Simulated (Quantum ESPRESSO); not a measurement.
# 1T-PtSSe, 1 layer, stepped through the field along the normal, part 3 of 4

Aim: how the results for 1T-PtSSe, 1 layer change with the field along the normal.

Quantum ESPRESSO 7.5; plane-wave DFT, PBE, GBRV ultrasoft pseudopotentials.

So far. Step 2 (Relaxing cell and ions of the reference):  The last row is no step: it is a fresh SCF in the final cell with a new plane-wave basis, +0 meV from the row before.

**5. Bands along a path, 0 V/Å**

Bands along a path place the edges.

m0.bands.in reads:

```
&control
  prefix = 'm0.bands'
  outdir = './out'
  pseudo_dir = './pseudo'
  calculation = 'bands'
  tefield = .true.
  dipfield = .true.
/
&system
  ibrav = 0
  nat = 3
  ntyp = 3
  ecutwfc = 40
  ecutrho = 200
  occupations = 'smearing'
  smearing = 'fd'
  degauss = 0.002
  edir = 3
  emaxpos = 0.97
  eopreg = 0.04
  eamp = 0.0
  nbnd = 20
/
&electrons
  conv_thr = 1e-07
  mixing_beta = 0.4
  electron_maxstep = 120
  mixing_mode = 'local-TF'
/
ATOMIC_SPECIES
  Se  78.9710  se_pbe_v1.uspp.F.UPF
  Pt  195.0840  pt_pbe_v1.4.uspp.F.UPF
  S   32.0600  s_pbe_v1.4.uspp.F.UPF
CELL_PARAMETERS angstrom
  3.62152478900000 0.00000000000000 0.00000000000000
  -1.81076239500000 3.13633246800000 0.00000000000000
  0.00000000000000 0.00000000000000 19.12240764700000
ATOMIC_POSITIONS crystal
  Se  0.666666666700 0.333333333300 0.434561167000
  Pt  0.000000000000 0.000000000000 0.505260447200
  S   0.333333333300 0.666666666700 0.568899914800
K_POINTS crystal_b
4
  0.0000000000 0.0000000000 0.0000000000 10
  0.5000000000 0.0000000000 0.0000000000 10
  0.3333333333 0.3333333333 0.0000000000 10
  0.0000000000 0.0000000000 0.0000000000 1
```

Command:

```console
$ cp -r out/m0.scf.save out/m0.bands.save
$ cp out/m0.scf.xml out/m0.bands.xml
$ OMP_NUM_THREADS=1 mpirun -n 4 pw.x -nk 4 -in m0.bands.in > m0.bands.out
```

The program printed:

```text
[banner, memory and clock lines left out]
Program PWSCF v.7.5 starts

          URL

     Presently no symmetry can be used with electric field

     Atomic positions and unit cell read from directory:
     ./out/m0.bands.save/

     G-vector sticks info

     bravais-lattice index     =            0
     lattice parameter (alat)  =       6.8437  a.u.
     unit-cell volume          =    1465.7258 (a.u.)^3
     number of atoms/cell      =            3
     number of atomic types    =            3
     number of electrons       =        28.00
     number of Kohn-Sham states=           20
     kinetic-energy cutoff     =      40.0000  Ry
     charge density cutoff     =     200.0000  Ry
     Exchange-correlation=  SLA  PW   PBX  PBC
                           (   1   4   3   4   0   0   0)

     celldm(1)=   6.843690  celldm(2)=   0.000000  celldm(3)=   0.000000
     celldm(4)=   0.000000  celldm(5)=   0.000000  celldm(6)=   0.000000

     crystal axes: (cart. coord. in units of alat)
               a(1) = (   1.000000   0.000000   0.000000 )
               a(2) = (  -0.500000   0.866025   0.000000 )
               a(3) = (   0.000000   0.000000   5.280209 )

     reciprocal axes: (cart. coord. in units 2 pi/alat)
               b(1) = (  1.000000  0.577350 -0.000000 )
               b(2) = (  0.000000  1.154701  0.000000 )
               b(3) = (  0.000000 -0.000000  0.189386 )

     PseudoPot. # 1 for Se read from file:
     ./pseudo/se_pbe_v1.uspp.F.UPF
     Pseudo is Ultrasoft + core correction, Zval =  6.0
     Generated by new atomic code, or converted to UPF format
     Using radial grid of  877 points,  6 beta functions with:
                l(1) =   0
                l(2) =   0
                l(3) =   1
                l(4) =   1
                l(5) =   2
                l(6) =   2
     Q(r) pseudized with  8 coefficients,  rinner =    1.300   1.300   1.300
                                                       1.300   1.300

     PseudoPot. # 2 for Pt read from file:
     ./pseudo/pt_pbe_v1.4.uspp.F.UPF
     Pseudo is Ultrasoft + core correction, Zval = 16.0
     Generated by new atomic code, or converted to UPF format
     Using radial grid of  985 points,  6 beta functions with:
                l(1) =   0
                l(2) =   0
                l(3) =   1
                l(4) =   1
                l(5) =   2
                l(6) =   2
     Q(r) pseudized with  8 coefficients,  rinner =    1.300   1.300   1.300
                                                       1.300   1.300

     PseudoPot. # 3 for S  read from file:
     ./pseudo/s_pbe_v1.4.uspp.F.UPF
     Pseudo is Ultrasoft + core correction, Zval =  6.0
     Generated by new atomic code, or converted to UPF format
     Using radial grid of  907 points,  6 beta functions with:
                l(1) =   0
                l(2) =   0
                l(3) =   1
                l(4) =   1
                l(5) =   2
                l(6) =   2
     Q(r) pseudized with  8 coefficients,  rinner =    1.300   1.300   1.300
                                                       1.300   1.300

     atomic species   valence    mass     pseudopotential
     Se                6.00    78.97100     Se( 1.00)
     Pt               16.00   195.08400     Pt( 1.00)
     S                 6.00    32.06000     S ( 1.00)

     No symmetry found

   Cartesian axes

     site n.     atom                  positions (alat units)
         1        Se     tau(   1) = (   0.5000000   0.2886751   2.2945738  )
         2        Pt     tau(   2) = (   0.0000000   0.0000000   2.6678807  )
         3        S      tau(   3) = (  -0.0000000   0.5773503   3.0039104  )

     number of k points=    31  Fermi-Dirac smearing, width (Ry)=  0.0020
                       cart. coord. in units 2pi/alat
        k(    1) = (   0.0000000   0.0000000   0.0000000), wk =   0.0645161
        k(    2) = (   0.0500000   0.0288675   0.0000000), wk =   0.0645161
        k(    3) = (   0.1000000   0.0577350   0.0000000), wk =   0.0645161
        k(    4) = (   0.1500000   0.0866025   0.0000000), wk =   0.0645161
        k(    5) = (   0.2000000   0.1154701   0.0000000), wk =   0.0645161
        k(    6) = (   0.2500000   0.1443376   0.0000000), wk =   0.0645161
        k(    7) = (   0.3000000   0.1732051   0.0000000), wk =   0.0645161
        k(    8) = (   0.3500000   0.2020726   0.0000000), wk =   0.0645161
        k(    9) = (   0.4000000   0.2309401   0.0000000), wk =   0.0645161
        k(   10) = (   0.4500000   0.2598076   0.0000000), wk =   0.0645161
        k(   11) = (   0.5000000   0.2886751   0.0000000), wk =   0.0645161
        k(   12) = (   0.4833333   0.3175426   0.0000000), wk =   0.0645161
        k(   13) = (   0.4666667   0.3464102   0.0000000), wk =   0.0645161
        k(   14) = (   0.4500000   0.3752777   0.0000000), wk =   0.0645161
        k(   15) = (   0.4333333   0.4041452   0.0000000), wk =   0.0645161
        k(   16) = (   0.4166667   0.4330127   0.0000000), wk =   0.0645161
        k(   17) = (   0.4000000   0.4618802   0.0000000), wk =   0.0645161
        k(   18) = (   0.3833333   0.4907477   0.0000000), wk =   0.0645161
        k(   19) = (   0.3666667   0.5196152   0.0000000), wk =   0.0645161
        k(   20) = (   0.3500000   0.5484828   0.0000000), wk =   0.0645161
        k(   21) = (   0.3333333   0.5773503   0.0000000), wk =   0.0645161
        k(   22) = (   0.3000000   0.5196152   0.0000000), wk =   0.0645161
        k(   23) = (   0.2666667   0.4618802   0.0000000), wk =   0.0645161
        k(   24) = (   0.2333333   0.4041452   0.0000000), wk =   0.0645161
        k(   25) = (   0.2000000   0.3464102   0.0000000), wk =   0.0645161
        k(   26) = (   0.1666667   0.2886751   0.0000000), wk =   0.0645161
        k(   27) = (   0.1333333   0.2309401   0.0000000), wk =   0.0645161
        k(   28) = (   0.1000000   0.1732051   0.0000000), wk =   0.0645161
        k(   29) = (   0.0666667   0.1154701   0.0000000), wk =   0.0645161
        k(   30) = (   0.0333333   0.0577350   0.0000000), wk =   0.0645161
        k(   31) = (   0.0000000   0.0000000   0.0000000), wk =   0.0645161

     Dense  grid:    70063 G-vectors     FFT dimensions: (  32,  32, 180)

     Smooth grid:    50035 G-vectors     FFT dimensions: (  27,  27, 150)

     The potential is recalculated from file :
     ./out/m0.bands.save/charge-density

     negative rho (up, down):  1.683E-01 0.000E+00

     Adding external electric field

     Computed dipole along edir(3) :
        Dipole               -0.0872 Ry au,         -0.2217 Debye
        Dipole field         -0.0007 Ry au,

        Potential amp.        0.0519 Ry
        Total length         34.6907 bohr

     Starting wfcs are   20 randomized atomic wfcs

     Band Structure Calculation
     Davidson diagonalization with overlap

     ethr =  3.57E-10,  avg # of iterations = 67.2

     End of band structure calculation

          k = 0.0000 0.0000 0.0000 (  6157 PWs)   bands (ev):

   -54.5158 -54.5158 -54.4567 -15.8016 -13.7694  -7.0364  -7.0364  -6.9153
    -4.5999  -4.5999  -2.9239  -2.3078  -1.8133  -1.8133   1.3930   1.3930
     3.0096   3.8583   3.9062   4.2151

          k = 0.0500 0.0289 0.0000 (  6190 PWs)   bands (ev):

   -54.5162 -54.5159 -54.4566 -15.7722 -13.7725  -7.0483  -7.0183  -6.8784
    -4.6404  -4.6235  -2.9972  -2.3203  -1.8034  -1.7788   1.2021   1.3473
     3.0797   3.9243   3.9718   4.3715

          k = 0.1000 0.0577 0.0000 (  6196 PWs)   bands (ev):

   -54.5174 -54.5162 -54.4565 -15.6852 -13.7815  -7.0650  -6.9660  -6.7841
    -4.7716  -4.6854  -3.2234  -2.2739  -1.7878  -1.7265   0.7578   1.2317
     3.2641   4.1027   4.1182   4.7451

          k = 0.1500 0.0866 0.0000 (  6240 PWs)   bands (ev):

   -54.5193 -54.5167 -54.4562 -15.5448 -13.7959  -7.0691  -6.8862  -6.6459
    -5.0170  -4.7626  -3.5070  -2.1734  -1.8020  -1.7068   0.2630   1.0971
     3.5171   4.2973   4.3966   4.9867

          k = 0.2000 0.1155 0.0000 (  6242 PWs)   bands (ev):

   -54.5216 -54.5173 -54.4559 -15.3583 -13.8144  -7.0535  -6.7909  -6.4794
    -5.3712  -4.8253  -3.7332  -2.1395  -1.8857  -1.7583  -0.0939   0.9957
     3.8117   4.4997   4.7138   4.8137

          k = 0.2500 0.1443 0.0000 (  6262 PWs)   bands (ev):

   -54.5241 -54.5179 -54.4555 -15.1373 -13.8346  -7.0302  -6.6969  -6.3489
    -5.7120  -4.8426  -3.8724  -2.3163  -2.0613  -1.9007  -0.1520   0.9555
     4.0510   4.3632   4.9280   5.1218

          k = 0.3000 0.1732 0.0000 (  6256 PWs)   bands (ev):

   -54.5266 -54.5186 -54.4552 -14.8990 -13.8531  -7.0819  -6.6216  -6.3980
    -5.7506  -4.7883  -3.9407  -2.7221  -2.3228  -2.0821   0.0431   0.9717
     3.8140   4.6355   5.2674   5.4889

          k = 0.3500 0.2021 0.0000 (  6272 PWs)   bands (ev):

   -54.5289 -54.5192 -54.4548 -14.6679 -13.8651  -7.3344  -6.5750  -6.3788
    -5.5776  -4.6497  -3.9488  -3.1942  -2.6454  -2.3172   0.3369   1.0198
     3.5550   5.0227   5.4080   5.7942

          k = 0.4000 0.2309 0.0000 (  6286 PWs)   bands (ev):

   -54.5308 -54.5196 -54.4546 -14.4753 -13.8653  -7.6550  -6.5539  -6.2036
    -5.4310  -4.4338  -3.8972  -3.5949  -2.9984  -2.6085   0.6202   1.0732
     3.4036   5.0007   5.6488   6.1979

          k = 0.4500 0.2598 0.0000 (  6292 PWs)   bands (ev):

   -54.5319 -54.5199 -54.4544 -14.3519 -13.8543  -7.8910  -6.5479  -5.9714
    -5.4195  -4.1693  -3.9297  -3.6835  -3.3455  -2.9167   0.8212   1.1126
     3.3443   4.8020   6.0484   6.6082

          k = 0.5000 0.2887 0.0000 (  6298 PWs)   bands (ev):

   -54.5323 -54.5200 -54.4544 -14.3109 -13.8467  -7.9763  -6.5471  -5.8234
    -5.4858  -4.0019  -3.9849  -3.5748  -3.5573  -3.0972   0.8937   1.1269
     3.3329   4.7232   6.2185   6.9397

          k = 0.4833 0.3175 0.0000 (  6294 PWs)   bands (ev):

   -54.5323 -54.5201 -54.4544 -14.3067 -13.8463  -7.9644  -6.5562  -5.8178
    -5.4780  -4.0908  -3.9430  -3.7848  -3.3666  -3.0509   0.8843   1.0774
     3.3706   4.7904   6.2419   6.9544

          k = 0.4667 0.3464 0.0000 (  6286 PWs)   bands (ev):

   -54.5321 -54.5205 -54.4544 -14.2944 -13.8452  -7.9287  -6.5810  -5.8035
    -5.4571  -4.2869  -3.9526  -3.8983  -3.2349  -2.9208   0.8430   0.9584
     3.4788   4.9755   6.3136   6.9978

          k = 0.4500 0.3753 0.0000 (  6270 PWs)   bands (ev):

   -54.5318 -54.5210 -54.4543 -14.2752 -13.8429  -7.8697  -6.6158  -5.7881
    -5.4305  -4.5550  -4.0300  -3.8895  -3.1406  -2.7631   0.7031   0.8726
     3.6450   5.2385   6.4359   6.9876

          k = 0.4333 0.4041 0.0000 (  6263 PWs)   bands (ev):

   -54.5314 -54.5217 -54.4543 -14.2508 -13.8391  -7.7883  -6.6540  -5.7877
    -5.4109  -4.8156  -4.0915  -3.8820  -3.0541  -2.6235   0.5044   0.8178
     3.8521   5.5337   6.6081   6.8840

          k = 0.4167 0.4330 0.0000 (  6267 PWs)   bands (ev):

   -54.5310 -54.5225 -54.4542 -14.2237 -13.8334  -7.6859  -6.6903  -5.8393
    -5.4111  -5.0008  -4.1474  -3.8768  -2.9716  -2.5170   0.3145   0.7576
     4.0777   5.8258   6.7431   6.8235

          k = 0.4000 0.4619 0.0000 (  6269 PWs)   bands (ev):

   -54.5304 -54.5235 -54.4542 -14.1967 -13.8255  -7.5645  -6.7212  -5.9868
    -5.4139  -5.0763  -4.2028  -3.8723  -2.8965  -2.4466   0.1604   0.6894
     4.2944   6.0990   6.6310   7.0320

          k = 0.3833 0.4907 0.0000 (  6273 PWs)   bands (ev):

   -54.5298 -54.5245 -54.4542 -14.1726 -13.8157  -7.4272  -6.7449  -6.2063
    -5.3927  -5.0868  -4.2587  -3.8694  -2.8307  -2.4112   0.0550   0.6172
     4.4736   6.3535   6.5665   7.2181

          k = 0.3667 0.5196 0.0000 (  6269 PWs)   bands (ev):

   -54.5290 -54.5255 -54.4541 -14.1538 -13.8055  -7.2794  -6.7630  -6.4378
    -5.3565  -5.0773  -4.3117  -3.8707  -2.7734  -2.4067  -0.0008   0.5491
     4.5948   6.5641   6.5932   7.3619

          k = 0.3500 0.5485 0.0000 (  6281 PWs)   bands (ev):

   -54.5283 -54.5265 -54.4541 -14.1417 -13.7971  -7.1337  -6.7895  -6.6251
    -5.3228  -5.0660  -4.3534  -3.8763  -2.7250  -2.4241  -0.0183   0.4973
     4.6557   6.6268   6.7828   7.4426

          k = 0.3333 0.5774 0.0000 (  6279 PWs)   bands (ev):

   -54.5276 -54.5273 -54.4541 -14.1374 -13.7937  -7.0490  -6.8361  -6.6866
    -5.3083  -5.0610  -4.3706  -3.8805  -2.7010  -2.4394  -0.0189   0.4770
     4.6714   6.6924   6.8444   7.4073

          k = 0.3000 0.5196 0.0000 (  6281 PWs)   bands (ev):

   -54.5288 -54.5257 -54.4541 -14.1584 -13.8098  -7.2115  -6.7421  -6.5308
    -5.3754  -5.0911  -4.2829  -3.8402  -2.8225  -2.3406  -0.0383   0.5531
     4.6444   6.2569   7.0142   7.3193

          k = 0.2667 0.4619 0.0000 (  6277 PWs)   bands (ev):

   -54.5293 -54.5239 -54.4543 -14.2418 -13.8463  -7.2736  -6.7061  -6.2958
    -5.5198  -5.1845  -4.0415  -3.6938  -3.0301  -2.1460  -0.0714   0.6746
     4.6220   5.7357   6.6141   7.2081

          k = 0.2333 0.4041 0.0000 (  6269 PWs)   bands (ev):

   -54.5289 -54.5222 -54.4545 -14.4160 -13.8690  -7.1606  -6.7203  -6.1882
    -5.6104  -5.3024  -3.8343  -3.4620  -3.0272  -1.9532  -0.0682   0.6841
     4.6464   5.3423   5.9692   6.6297

          k = 0.2000 0.3464 0.0000 (  6269 PWs)   bands (ev):

   -54.5275 -54.5206 -54.4549 -14.6656 -13.8672  -6.9403  -6.7973  -6.2094
    -5.5959  -5.3921  -3.8688  -3.0609  -2.7137  -1.8044   0.0014   0.5308
     4.6978   5.0100   5.4622   6.0230

          k = 0.1667 0.2887 0.0000 (  6241 PWs)   bands (ev):

   -54.5254 -54.5192 -54.4552 -14.9478 -13.8502  -6.9122  -6.7602  -6.2733
    -5.5319  -5.3516  -3.8970  -2.5923  -2.3473  -1.7204   0.1483   0.3122
     4.4491   4.9726   5.0839   5.4754

          k = 0.1333 0.2309 0.0000 (  6235 PWs)   bands (ev):

   -54.5228 -54.5180 -54.4557 -15.2233 -13.8271  -7.0031  -6.7626  -6.3930
    -5.3113  -5.1855  -3.8245  -2.2128  -2.0631  -1.6972   0.1032   0.4808
     4.0323   4.7212   4.9830   5.1924

          k = 0.1000 0.1732 0.0000 (  6227 PWs)   bands (ev):

   -54.5202 -54.5171 -54.4561 -15.4631 -13.8041  -7.0545  -6.8522  -6.5744
    -4.9915  -4.9819  -3.6266  -2.1405  -1.8494  -1.6977   0.2270   0.8218
     3.6557   4.4071   4.5559   5.3463

          k = 0.0667 0.1155 0.0000 (  6209 PWs)   bands (ev):

   -54.5179 -54.5164 -54.4564 -15.6472 -13.7855  -7.0659  -6.9461  -6.7458
    -4.7908  -4.7526  -3.3130  -2.2447  -1.7867  -1.7157   0.6482   1.1305
     3.3382   4.1594   4.1954   4.9090

          k = 0.0333 0.0577 0.0000 (  6193 PWs)   bands (ev):

   -54.5164 -54.5160 -54.4566 -15.7625 -13.7735  -7.0511  -7.0125  -6.8670
    -4.6514  -4.6339  -3.0230  -2.3193  -1.8005  -1.7702   1.1486   1.3284
     3.1020   3.9459   3.9898   4.4218

          k = 0.0000 0.0000 0.0000 (  6157 PWs)   bands (ev):

   -54.5158 -54.5158 -54.4567 -15.8016 -13.7694  -7.0364  -7.0364  -6.9153
    -4.5999  -4.5999  -2.9239  -2.3078  -1.8133  -1.8133   1.3930   1.3930
     3.0096   3.8583   3.9062   4.2151

     XML data file, pseudopotentials, collected wavefunctions

                                        0.00s GPU  (     474 calls)
```

Run time: 46 s. Hardware: 4 MPI ranks of Arm Neoverse N1, shared host; peak memory 0.33 GiB; 3 min of CPU time.

Numbers from this step:

- valence top, on the run's zero: -1.697 eV
- conduction bottom, on the run's zero: -0.1520 eV
- gap by band count: 1.545 eV

Band numbers count within the set of bands kept for display. The electronic bands at the labelled points (eV, zero at the highest filled level of the SCF mesh; v1 is the highest filled band, c1 the lowest empty one):

```
  point     v4     v3     v2     v1    c1    c2    c3    c4
      Γ  -1.22  -0.61  -0.11  -0.11  3.10  3.10  4.71  5.56
halfway  -2.17  -0.61  -0.36  -0.20  1.55  2.66  5.75  6.07
      M  -2.28  -1.87  -1.85  -1.39  2.60  2.83  5.04  6.43
halfway  -2.45  -2.17  -1.27  -0.81  2.02  2.46  5.78  7.53
      K  -2.67  -2.18  -1.00  -0.74  1.68  2.18  6.37  8.39
halfway  -2.19  -0.89  -0.64  -0.02  1.85  2.01  6.15  6.67
      Γ  -1.22  -0.61  -0.11  -0.11  3.10  3.10  4.71  5.56
```

Along this path the valence top lies between K and Γ and the conduction bottom between Γ and M.

**6. Ground state, 0.05 V/Å**

m1.scf.in reads:

```
&control
  prefix = 'm1.scf'
  outdir = './out'
  pseudo_dir = './pseudo'
  calculation = 'scf'
  tprnfor = .true.
  tefield = .true.
  dipfield = .true.
/
&system
  ibrav = 0
  nat = 3
  ntyp = 3
  ecutwfc = 40
  ecutrho = 200
  occupations = 'smearing'
  smearing = 'fd'
  degauss = 0.002
  edir = 3
  emaxpos = 0.97
  eopreg = 0.04
  eamp = 0.00097235
  nbnd = 20
/
&electrons
  conv_thr = 1e-09
  mixing_beta = 0.4
  electron_maxstep = 120
  mixing_mode = 'plain'
  startingpot = 'file'
/
ATOMIC_SPECIES
  Se  78.9710  se_pbe_v1.uspp.F.UPF
  Pt  195.0840  pt_pbe_v1.4.uspp.F.UPF
  S   32.0600  s_pbe_v1.4.uspp.F.UPF
CELL_PARAMETERS angstrom
  3.62152478900000 0.00000000000000 0.00000000000000
  -1.81076239500000 3.13633246800000 0.00000000000000
  0.00000000000000 0.00000000000000 19.12240764700000
ATOMIC_POSITIONS crystal
  Se  0.666666666700 0.333333333300 0.434561167000
  Pt  0.000000000000 0.000000000000 0.505260447200
  S   0.333333333300 0.666666666700 0.568899914800
K_POINTS automatic
  12 12 1 0 0 0
```

Command:

```console
$ cp -r out/m0.scf.save out/m1.scf.save
$ OMP_NUM_THREADS=1 mpirun -n 4 pw.x -nk 4 -in m1.scf.in > m1.scf.out
```

The program printed:

```text
[banner, memory and clock lines left out]
Program PWSCF v.7.5 starts
[...]
number of electrons       =        28.00
     number of Kohn-Sham states=           20
     kinetic-energy cutoff     =      40.0000  Ry
     charge density cutoff     =     200.0000  Ry
[...]
number of k points=    74  Fermi-Dirac smearing, width (Ry)=  0.0020
[...]
Dense  grid:    70063 G-vectors     FFT dimensions: (  32,  32, 180)
[...]
The initial density is read from file :
[...]
negative rho (up, down):  1.683E-01 0.000E+00
[...]
Starting wfcs are   20 randomized atomic wfcs
[...]
negative rho (up, down):  1.683E-01 0.000E+00
[...]
estimated scf accuracy    <       0.00284118 Ry
[...]
negative rho (up, down):  1.683E-01 0.000E+00
[...]
estimated scf accuracy    <       0.04110853 Ry
[...]
negative rho (up, down):  1.683E-01 0.000E+00
[...]
estimated scf accuracy    <       0.00000958 Ry
[...]
negative rho (up, down):  1.683E-01 0.000E+00
[...]
estimated scf accuracy    <       0.00000211 Ry
[...]
negative rho (up, down):  1.683E-01 0.000E+00
[...]
estimated scf accuracy    <       0.00000033 Ry
[...]
negative rho (up, down):  1.683E-01 0.000E+00
[...]
estimated scf accuracy    <       0.00000003 Ry
[...]
negative rho (up, down):  1.683E-01 0.000E+00
[...]
estimated scf accuracy    <          2.1E-09 Ry
[...]
negative rho (up, down):  1.683E-01 0.000E+00
[...]
Computed dipole along edir(3) :
        Dipole               -0.0594 Ry au,         -0.1509 Debye
        Dipole field         -0.0005 Ry au,
        E field amplitude [Ha a.u.]:  9.7235E-04
        Potential amp.        0.1028 Ry
        Total length         34.6907 bohr
[...]
the Fermi energy is    -0.8940 ev
!    total energy              =    -278.47433984 Ry
     estimated scf accuracy    <          1.7E-10 Ry
     smearing contrib. (-TS)   =      -0.00000000 Ry
     internal energy E=F+TS    =    -278.47433984 Ry
[...]
one-electron contribution =   -1046.43353282 Ry
     hartree contribution      =     526.40318397 Ry
     xc contribution           =     -94.98952471 Ry
     ewald contribution        =     336.54538801 Ry
     electric field correction =       0.00014572 Ry
     convergence has been achieved in   8 iterations
     negative rho (up, down):  1.683E-01 0.000E+00
[...]
Total force =     0.004735     Total SCF correction =     0.000021
[...]
```

It took 92 s on 4 MPI ranks; peak memory 0.66 GiB.

Numbers from this step:

- free energy: -3788.8364 eV
- Fermi energy: -0.894 eV
- dipole along the normal: -0.03142 e·Å
- valence top, on the run's zero: -1.693 eV
- conduction bottom, on the run's zero: -0.1473 eV
- gap by band count: 1.546 eV

[end of part 3 of 4]

[Logs are printed without paths, hosts, clocks, repeated set-up lines and the standing remarks that a program may print on its own settings, such as how far it seeks lower states.]

[Hosts, paths, dates, database ids (printed as entryN), source tags and the programs' standing remarks are cut or masked in the printed files.]

[Maps of the electrostatic potential energy from the unnamed code leave out the sawtooth potential of an applied field or a dipole correction, so their vacuum need not be flat; planar profiles and work functions include it.]
